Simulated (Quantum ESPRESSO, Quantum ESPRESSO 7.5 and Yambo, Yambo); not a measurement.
# A GW chain in Yambo: SnI2 (1T monolayer)

Aim: the G0W0 gap of SnI2 (1T monolayer) on PBE, step by step.

Main program and level: Quantum ESPRESSO 7.5 and Yambo 5.3.0; PBE and many-body steps on it, plane waves.

### Step 1. Set-up

The cell holds 3 atoms: 1 Sn and 2 I. Cell: a = 4.579 Å, b = 4.579 Å, c = 16.000 Å, α = 90.0°, β = 90.0°, γ = 120.0°. Vacuum lies along c.

The structure was relaxed with PBE. The runs that relaxed it are not among those shown. Spin-orbit coupling is left out unless a step names it.

### Step 2. Ground state

This step: Quantum ESPRESSO 7.5; DFT, PBE, plane waves, norm-conserving pseudopotentials.

The ground-state density comes first.

pw.in reads:

```
&control
  calculation = 'scf'
  prefix = 'x'
  outdir = 'o'
  pseudo_dir = 'pseudo'
/
&system
  ibrav = 0
  nat = 3
  ntyp = 2
  ecutwfc = 84.0
  nbnd = 41
  force_symmorphic = .true.
/
&electrons
  conv_thr = 1e-10
  electron_maxstep = 80
  mixing_beta = 0.5
/
ATOMIC_SPECIES
  Sn 118.71 Sn.upf
  I 126.9 I.upf
CELL_PARAMETERS angstrom
  4.5785710150 0.0000000003 0.0000000000
  -2.2892855077 3.9651588119 0.0000000000
  0.0000000000 0.0000000000 16.0000000000
ATOMIC_POSITIONS crystal
  Sn 0.0000000000 0.0000000000 0.5000000000
  I 0.3333333333 0.6666666667 0.6153960263
  I 0.6666666667 0.3333333333 0.3846039737
K_POINTS automatic
  9 9 1 0 0 0
```

Run with:

```console
$ OMP_NUM_THREADS=1 mpirun -n 8 pw.x -nk 8 -in pw.in > pw.out
```

Log:

```text
Program PWSCF v.7.5 starts

     This program is part of the open-source Quantum ESPRESSO suite
     for quantum simulation of materials; please cite
         "P. Giannozzi et al., J. Phys.:Condens. Matter 21 395502 (2009);
         "P. Giannozzi et al., J. Phys.:Condens. Matter 29 465901 (2017);
         "P. Giannozzi et al., J. Chem. Phys. 152 154105 (2020);
     in publications or presentations arising from this work. More details at
     Message from routine setup:
     using ibrav=0 with symmetry is DISCOURAGED, use correct ibrav instead

     G-vector sticks info

     bravais-lattice index     =            0
     lattice parameter (alat)  =       8.6522  a.u.
     unit-cell volume          =    1960.2304 (a.u.)^3
     number of atoms/cell      =            3
     number of atomic types    =            2
     number of electrons       =        72.00
     number of Kohn-Sham states=           41
     kinetic-energy cutoff     =      84.0000  Ry
     charge density cutoff     =     336.0000  Ry
     scf convergence threshold =      1.0E-10
     mixing beta               =       0.5000
     number of iterations used =            8  plain     mixing
     Exchange-correlation= PBE
                           (   1   4   3   4   0   0   0)

     celldm(1)=   8.652245  celldm(2)=   0.000000  celldm(3)=   0.000000
     celldm(4)=   0.000000  celldm(5)=   0.000000  celldm(6)=   0.000000

     crystal axes: (cart. coord. in units of alat)
               a(1) = (   1.000000   0.000000   0.000000 )
               a(2) = (  -0.500000   0.866025   0.000000 )
               a(3) = (   0.000000   0.000000   3.494540 )

     reciprocal axes: (cart. coord. in units 2 pi/alat)
               b(1) = (  1.000000  0.577350 -0.000000 )
               b(2) = ( -0.000000  1.154701  0.000000 )
               b(3) = (  0.000000 -0.000000  0.286161 )
     Pseudo is Norm-conserving + core correction, Zval = 22.0
     Generated using ONCVPSP code by D. R. Hamann
     Using radial grid of 1628 points,  6 beta functions with:
     Pseudo is Norm-conserving + core correction, Zval = 25.0
     Generated using ONCVPSP code by D. R. Hamann
     Using radial grid of 1188 points,  8 beta functions with:
     Sn               22.00   118.71000     Sn( 1.00)
     I                25.00   126.90000     I ( 1.00)

     12 Sym. Ops., with inversion, found

   Cartesian axes

     site n.     atom                  positions (alat units)
         1        Sn     tau(   1) = (   0.0000000   0.0000000   1.7472700  )
         2        I      tau(   2) = (  -0.0000000   0.5773503   2.1505261  )
         3        I      tau(   3) = (   0.5000000   0.2886751   1.3440140  )

     number of k points=    12
                       cart. coord. in units 2pi/alat
        k(    1) = (   0.0000000   0.0000000   0.0000000), wk =   0.0246914
        k(    2) = (  -0.0000000   0.1283001   0.0000000), wk =   0.1481481
        k(    3) = (  -0.0000000   0.2566001   0.0000000), wk =   0.1481481
        k(    4) = (  -0.0000000   0.3849002   0.0000000), wk =   0.1481481
        k(    5) = (  -0.0000000   0.5132002   0.0000000), wk =   0.1481481
        k(    6) = (   0.1111111   0.1924501   0.0000000), wk =   0.1481481
        k(    7) = (   0.1111111   0.3207501   0.0000000), wk =   0.2962963
        k(    8) = (   0.1111111   0.4490502   0.0000000), wk =   0.2962963
        k(    9) = (   0.1111111   0.5773503   0.0000000), wk =   0.1481481
        k(   10) = (   0.2222222   0.3849002   0.0000000), wk =   0.1481481
        k(   11) = (   0.2222222   0.5132002   0.0000000), wk =   0.2962963
        k(   12) = (   0.3333333   0.5773503   0.0000000), wk =   0.0493827

     Dense  grid:   203955 G-vectors     FFT dimensions: (  54,  54, 180)

     Initial potential from superposition of free atoms

     starting charge      71.9983, renormalised to      72.0000
     Starting wfcs are   39 randomized atomic wfcs +    2 random wfcs

     per-process dynamical memory:   167.8 Mb

     Self-consistent Calculation

     iteration #  1     ecut=    84.00 Ry     beta= 0.50

     Threshold (ethr) on eigenvalues was too large:
     Diagonalizing with lowered threshold

     total energy              =   -1694.11964227 Ry
     estimated scf accuracy    <       0.04884362 Ry

     iteration #  2     ecut=    84.00 Ry     beta= 0.50

     total energy              =   -1694.12949091 Ry
     estimated scf accuracy    <       0.02076907 Ry

     iteration #  3     ecut=    84.00 Ry     beta= 0.50

     total energy              =   -1694.13413009 Ry
     estimated scf accuracy    <       0.00146202 Ry

     iteration #  4     ecut=    84.00 Ry     beta= 0.50

     total energy              =   -1694.13436243 Ry
     estimated scf accuracy    <       0.00012479 Ry

     iteration #  5     ecut=    84.00 Ry     beta= 0.50

     total energy              =   -1694.13437655 Ry
     estimated scf accuracy    <       0.00000959 Ry

     iteration #  6     ecut=    84.00 Ry     beta= 0.50

     total energy              =   -1694.13437849 Ry
     estimated scf accuracy    <       0.00000039 Ry

     iteration #  7     ecut=    84.00 Ry     beta= 0.50

     total energy              =   -1694.13437861 Ry
     estimated scf accuracy    <       0.00000005 Ry

     iteration #  8     ecut=    84.00 Ry     beta= 0.50

     total energy              =   -1694.13437863 Ry
     estimated scf accuracy    <          2.9E-09 Ry

     iteration #  9     ecut=    84.00 Ry     beta= 0.50

     total energy              =   -1694.13437863 Ry
     estimated scf accuracy    <          9.8E-10 Ry

     iteration # 10     ecut=    84.00 Ry     beta= 0.50

     End of self-consistent calculation

          k = 0.0000 0.0000 0.0000 ( 25553 PWs)   bands (ev):

  -175.2410-175.2410-129.7095-122.1703-122.1703-122.1695-122.1695-122.1695
  -122.1695 -85.4834 -85.4804 -85.4804 -44.7839 -44.7839 -44.7835 -44.7835
   -44.7829 -44.7823 -44.7823 -44.7801 -44.7791 -44.7791 -21.6317 -21.6305
   -21.6305 -21.6281 -21.6281 -12.8216 -12.4125  -6.5062  -2.1523  -1.9373
    -1.9373  -1.7628  -1.7628  -1.1842   1.2571   2.1244   2.1244   4.5346
     4.9900

          k =-0.0000 0.1283 0.0000 ( 25508 PWs)   bands (ev):

  -175.2410-175.2410-129.7095-122.1703-122.1703-122.1695-122.1695-122.1695
  -122.1695 -85.4834 -85.4804 -85.4804 -44.7831 -44.7825 -44.7822 -44.7816
   -44.7815 -44.7812 -44.7811 -44.7797 -44.7791 -44.7784 -21.6314 -21.6307
   -21.6298 -21.6284 -21.6281 -12.7784 -12.3899  -6.5411  -2.4286  -2.1536
    -2.1192  -2.0025  -1.7135  -0.9114   1.5809   2.1166   2.2436   4.7263
     5.0044

          k =-0.0000 0.2566 0.0000 ( 25496 PWs)   bands (ev):

  -175.2410-175.2410-129.7095-122.1703-122.1703-122.1695-122.1695-122.1695
  -122.1695 -85.4834 -85.4804 -85.4804 -44.7832 -44.7832 -44.7820 -44.7813
   -44.7812 -44.7811 -44.7795 -44.7788 -44.7783 -44.7780 -21.6327 -21.6304
   -21.6290 -21.6286 -21.6271 -12.6615 -12.3344  -6.6544  -3.1074  -2.5167
    -2.4121  -2.0526  -1.7320  -0.8551   1.8301   2.4969   2.5978   4.9734
     5.1243

          k =-0.0000 0.3849 0.0000 ( 25478 PWs)   bands (ev):

     [... further k-points ...]

     highest occupied, lowest unoccupied level (ev):    -0.7935    1.2571

!    total energy              =   -1694.13437863 Ry
     estimated scf accuracy    <          1.9E-11 Ry

     The total energy is the sum of the following terms:
     one-electron contribution =   -3516.31960551 Ry
     hartree contribution      =    1693.57609408 Ry
     xc contribution           =    -212.56626324 Ry
     ewald contribution        =     341.17539606 Ry

     convergence has been achieved in  10 iterations

     XML data file, charge density, pseudopotentials, collected wavefunctions

=------------------------------------------------------------------------------=
   JOB DONE.
=------------------------------------------------------------------------------=
```

The job ended after 56 s (8 MPI ranks of Arm Neoverse V1, shared host; peak memory 2 GiB).

Numbers from this step:

* total energy: -23049.8725 eV
* gap: 2.051 eV
* k of the valence top: 0.1111, 0.1111, 0
* k of the conduction bottom: 0, 0, 0
* least direct gap: 2.441 eV

The gap is indirect, with the least direct gap 0.39 eV higher.

### Step 3. Empty states on the mesh, 6×6×1 mesh, 172 bands

The sums over transitions need many empty states on a uniform mesh; this step solves for them.

Edit pw.in of step 2 so:

```diff
@@ -1,3 +1,3 @@
 &control
-  calculation = 'scf'
+  calculation = 'nscf'
   prefix = 'x'
@@ -11,3 +11,3 @@
   ecutwfc = 84.0
-  nbnd = 41
+  nbnd = 172
   force_symmorphic = .true.
@@ -15,5 +15,6 @@
 &electrons
-  conv_thr = 1e-10
+  conv_thr = 1e-9
   electron_maxstep = 80
-  mixing_beta = 0.5
+  diago_full_acc = .true.
+  diago_thr_init = 5e-6
 /
@@ -31,2 +32,2 @@
 K_POINTS automatic
-  9 9 1 0 0 0
+  6 6 1 0 0 0
```

Run with:

```console
$ OMP_NUM_THREADS=1 mpirun -n 8 pw.x -nk 4 -in pw.in > pw.out
```

Log:

```text
[banner, memory and clock lines left out]
Program PWSCF v.7.5 starts

     Atomic positions and unit cell read from directory:
     o/x.save/

     Message from routine setup:
     using ibrav=0 with symmetry is DISCOURAGED, use correct ibrav instead

     bravais-lattice index     =            0
     lattice parameter (alat)  =       8.6522  a.u.
     unit-cell volume          =    1960.2304 (a.u.)^3
     number of atoms/cell      =            3
     number of atomic types    =            2
     number of electrons       =        72.00
     number of Kohn-Sham states=          172
     kinetic-energy cutoff     =      84.0000  Ry
     charge density cutoff     =     336.0000  Ry
     Exchange-correlation= PBE
                           (   1   4   3   4   0   0   0)

     celldm(1)=   8.652245  celldm(2)=   0.000000  celldm(3)=   0.000000
     celldm(4)=   0.000000  celldm(5)=   0.000000  celldm(6)=   0.000000

     crystal axes: (cart. coord. in units of alat)
               a(1) = (   1.000000   0.000000   0.000000 )
               a(2) = (  -0.500000   0.866025   0.000000 )
               a(3) = (   0.000000   0.000000   3.494540 )

     reciprocal axes: (cart. coord. in units 2 pi/alat)
               b(1) = (  1.000000  0.577350 -0.000000 )
               b(2) = ( -0.000000  1.154701  0.000000 )
               b(3) = (  0.000000 -0.000000  0.286161 )
     Pseudo is Norm-conserving + core correction, Zval = 22.0
     Generated using ONCVPSP code by D. R. Hamann
     Using radial grid of 1628 points,  6 beta functions with:
     Pseudo is Norm-conserving + core correction, Zval = 25.0
     Generated using ONCVPSP code by D. R. Hamann
     Using radial grid of 1188 points,  8 beta functions with:
     Sn               22.00   118.71000     Sn( 1.00)
     I                25.00   126.90000     I ( 1.00)

     12 Sym. Ops., with inversion, found

   Cartesian axes

     site n.     atom                  positions (alat units)
         1        Sn     tau(   1) = (   0.0000000   0.0000000   1.7472700  )
         2        I      tau(   2) = (  -0.0000000   0.5773503   2.1505261  )
         3        I      tau(   3) = (   0.5000000   0.2886751   1.3440140  )

     number of k points=     7
                       cart. coord. in units 2pi/alat
        k(    1) = (   0.0000000   0.0000000   0.0000000), wk =   0.0555556
        k(    2) = (  -0.0000000   0.1924501   0.0000000), wk =   0.3333333
        k(    3) = (  -0.0000000   0.3849002   0.0000000), wk =   0.3333333
        k(    4) = (   0.0000000  -0.5773503   0.0000000), wk =   0.1666667
        k(    5) = (   0.1666667   0.2886751   0.0000000), wk =   0.3333333
        k(    6) = (   0.1666667   0.4811252   0.0000000), wk =   0.6666667
        k(    7) = (   0.3333333   0.5773503   0.0000000), wk =   0.1111111

     Dense  grid:   203955 G-vectors     FFT dimensions: (  54,  54, 180)

     The potential is recalculated from file :
     o/x.save/charge-density

     Starting wfcs are   39 randomized atomic wfcs +  133 random wfcs

     Band Structure Calculation

     End of band structure calculation

          k = 0.0000 0.0000 0.0000 ( 25553 PWs)   bands (ev):

  -175.2410-175.2410-129.7095-122.1703-122.1703-122.1695-122.1695-122.1695
  -122.1695 -85.4834 -85.4804 -85.4804 -44.7839 -44.7839 -44.7835 -44.7835
   -44.7829 -44.7822 -44.7822 -44.7801 -44.7791 -44.7791 -21.6317 -21.6305
   -21.6305 -21.6281 -21.6281 -12.8216 -12.4125  -6.5062  -2.1523  -1.9372
[...]
[... 10 further rows ...]
[...]
34.3105  34.4027  34.4028  34.4942

          k =-0.0000 0.1925 0.0000 ( 25472 PWs)   bands (ev):

  -175.2410-175.2410-129.7095-122.1703-122.1703-122.1695-122.1695-122.1695
[...]
[... 10 further rows ...]
[...]
34.5408  34.7121  34.7894  34.8972

          k =-0.0000 0.3849 0.0000 ( 25478 PWs)   bands (ev):

  -175.2410-175.2410-129.7095-122.1703-122.1703-122.1695-122.1695-122.1695
[...]
15.6135  15.7758  16.3381  16.5247  16.6922  17.0156  17.0632  17.4949
     [... 10 further rows ...]
    32.8134  32.9962  33.0787  33.4589  33.5949  33.5997  33.9934  34.1448
    34.2204  34.3534  34.6955  34.8221

          k = 0.0000-0.5774 0.0000 ( 25470 PWs)   bands (ev):

     [... further k-points ...]

     highest occupied, lowest unoccupied level (ev):    -0.8215    1.2571

     XML data file, pseudopotentials, collected wavefunctions
```

It took 94 s on 8 MPI ranks; peak memory 2 GiB; 13 min of CPU time.

This step gave:

```yaml
gap: 2.079 eV
k_of_the_valence_top: 0.1667, 0.1667, 0
k_of_the_conduction_bottom: 0, 0, 0
least_direct_gap: 2.441 eV
k_points_computed: 7
lowest_point_of_the_top_converged_band_above_the_valence_top: 34.80 eV
```

On this mesh the gap is 2.079 eV.

### Step 4. Conversion and set-up

This step: Yambo 5.3.0; conversion and set-up on PBE, plane waves, norm-conserving pseudopotentials.

The states are converted to the many-body program's format and the q mesh is built.

Run with:

```console
$ (cd o/x.save; p2y > p2y.log; mv SAVE ../..); yambo > setup.log
```

Log:

```text
 Yambo, version 5.3.0

 [02] CORE Variables Setup
 =========================

  [02.01] Unit cells
  ==================

  Cell kind             :  HCP
  Atoms in the cell     :  Sn  I
  number of Sn atoms    :  1
  number of I  atoms    :  2

  List of atomic masses
  Mass of Sn    :  118.7100
  Mass of I     :  126.9000

  List of atomic coordinates    : [cc]
  Sn1       :   0.00000   0.00000  15.11781  order 1
  I1       : -0.68458E-09   4.9954       18.607      order 2
  I2       :   4.32612   2.49769  11.62874  order 3

  Alat factors          :   8.65225   7.49306  30.23562 [a.u.]
  Direct lattice volume :   1960.23    [a.u.]
  Direct lattice vectors:  A[ 1 ]  A[ 2 ]  A[ 3 ]
   A[ 1 ]:   1.0000      0.75659E-10   0.0000      [iru]
    8.6522      0.56692E-09   0.0000      [cc]
   A[ 2 ]: -0.500000  1.000000  0.000000  [iru]
  -4.326123  7.493064  0.000000  [cc]
   A[ 3 ]:  0.000000  0.000000  1.000000  [iru]
    0.00000   0.00000  30.23562  [cc]

  Recip. lattice volume :  0.126541 [a.u.]
  Recip. lattice vectors:  B[ 1 ]  B[ 2 ]  B[ 3 ]
   B[ 1 ]:  1.000000  0.500000  0.000000  [iku]
   0.726191  0.419267 -0.000000  [cc]
   B[ 2 ]: -0.75659E-10   1.0000       0.0000      [iku]
  -0.54943E-10  0.83853       0.0000      [cc]
   B[ 3 ]:  0.000000  0.000000  1.000000  [iku]
   0.000000 -0.000000  0.207807  [cc]

  [02.02] Symmetries
  ==================

  Inversion symmetry    : yes
  Spatial inversion     : yes
  Inversion index       :   7
  K-space Time-reversal : no
  Magnetic symmetries   : no
  Group table correct   : yes
  Symmetries units      :  [cc]

   [S  1]:   1.0000     -0.24087E-26   0.0000     -0.66985E-16   1.0000       0.0000       0.0000       0.0000       1.0000
   [S  2]:   1.0000      0.13105E-09   0.0000      0.10088E-09  -1.0000       0.0000       0.0000       0.0000      -1.0000
   [S  3]: -0.500000  0.866025  0.000000 -0.866025 -0.500000  0.000000  0.000000  0.000000  1.000000
[...]
[S 11]:  0.500000  0.866025  0.000000  0.866025 -0.500000  0.000000  0.000000  0.000000  1.000000
   [S 12]:  0.500000 -0.866025  0.000000 -0.866025 -0.500000  0.000000  0.000000  0.000000  1.000000

  [02.03] Reciprocal space
  ========================

  nG shells         :   8768
  nG charge         :  203955
  nG WFs            :  29557
  nC WFs            :  25553
  G-vecs. in first 80 shells:  [ Number ]
     1    3    5    7    9   15   27   39   41
    53   65   67   79   85   87   99  111  123
   135  137  149  155  167  179  191  203  215
[...]
803   815   827   839   851   863   875   887
  ...
  Shell energy in first 80 shells:  [ mHa ]
[...]
3238.29      3250.49      3358.45      3460.81      3509.59      3518.99      3565.47      3649.04      3667.33
    3703.92      3842.87      3941.43      4000.61      4018.90      4163.95      4209.93      4218.83      4222.13
[...]
K/Q-points units:
  rlu = crystal or reduced units; cc = cartesian coordinates; iku = interal k-units

  K [1]          [rlu]:  0.000000  0.000000  0.000000
         WF components:  25553
  K [2]          [rlu]: -0.32792E-27  0.16667       0.0000
         WF components:  25472
  K [3]          [rlu]: -0.65584E-27  0.33333       0.0000
         WF components:  25478
  K [4]          [rlu]:  0.25690E-27 -0.50000       0.0000
         WF components:  25470
  K [5]          [rlu]:  0.166667  0.166667  0.000000
         WF components:  25499
  K [6]          [rlu]:  0.166667  0.333333  0.000000
         WF components:  25487
  K [7]          [rlu]:  0.333333  0.333333  0.000000
         WF components:  25434

  [02.05] Energies & Occupations
  ==============================

  [X] === General ===
  [X] Electronic Temperature                        :  0.000000  0.000000 [eV K]
  [X] Bosonic    Temperature                        :  0.000000  0.000000 [eV K]
  [X] Finite Temperature mode                       : no
  [X] El. density                                   :  0.24787E+24 [cm-3]
  [X] Fermi Level                                   : -0.821485 [eV]

  [X] === Gaps and Widths ===
  [X] Conduction Band Min                           :  2.078552 [eV]
  [X] Valence Band Max                              :  0.000000 [eV]
  [X] Filled Bands                                  :   36
  [X] Empty Bands                                   :   37  172
  [X] Direct Gap                                    :  2.441304 [eV]
  [X] Direct Gap localized at k                     :  1
  [X] Indirect Gap                                  :  2.078552 [eV]
  [X] Indirect Gap between kpts                     :   5   1
  [X] Last valence band width                       :  0.565941 [eV]
  [X] 1st conduction band width                     :  1.473940 [eV]

  E @ K [1]:  [eV]
  -174.4195 -174.4195 -128.8880 -121.3488 -121.3488 -121.3480 -121.3480 -121.3480
[...]
occ @ K [1]
[...]
E @ K [2]:  [eV]
[...]
occ @ K [2]
[...]
E @ K [3]:  [eV]
[...]
occ @ K [3]
[...]
E @ K [4]:  [eV]
[...]
occ @ K [4]
[...]
E @ K [5]:  [eV]
[...]
occ @ K [5]
[...]
E @ K [6]:  [eV]
[...]
occ @ K [6]
[...]
E @ K [7]:  [eV]
[...]
occ @ K [7]
[...]
0.000000  0.000000  0.000000  0.000000  0.000000  0.000000  0.000000  0.000000
   0.000000  0.000000  0.000000  0.000000  0.000000  0.000000  0.000000  0.000000

 [03] Transferred momenta grid and indexing
 ==========================================

 IBZ Q-points                                      :   7
 BZ  Q-points                                      :   36

 K/Q-points units:
 rlu = crystal or reduced units; cc = cartesian coordinates; iku = interal k-units

 Q [1]          [rlu]:  0.000000  0.000000  0.000000
 Q [2]          [rlu]: -0.12891E-16  0.16667       0.0000
 Q [3]          [rlu]: -0.25783E-16  0.33333       0.0000
 Q [4]          [rlu]:  0.38674E-16 -0.50000       0.0000
 Q [5]          [rlu]:  0.166667  0.166667  0.000000
 Q [6]          [rlu]:  0.166667  0.333333  0.000000
 Q [7]          [rlu]:  0.333333  0.333333  0.000000

  [03.01] X indexes
  =================

   [03.01.01] Sigma indexes
   ========================

 [06] Game Over & Game summary
```

(Continued in part 2 of 2.)

[Paths, hosts, dates, memory and timing lines, banners, echoed tables and standing remarks are left out of the program output.]

[Logs are printed without paths, hosts, clocks, repeated set-up lines and the standing remarks that a program may print on its own settings, such as how far it seeks lower states.]

[Runs of the session that timed out or met a known fault of the program may be left out.]

[Hosts, paths, dates, database ids (printed as entryN), source tags and the programs' standing remarks are cut or masked in the printed files.]
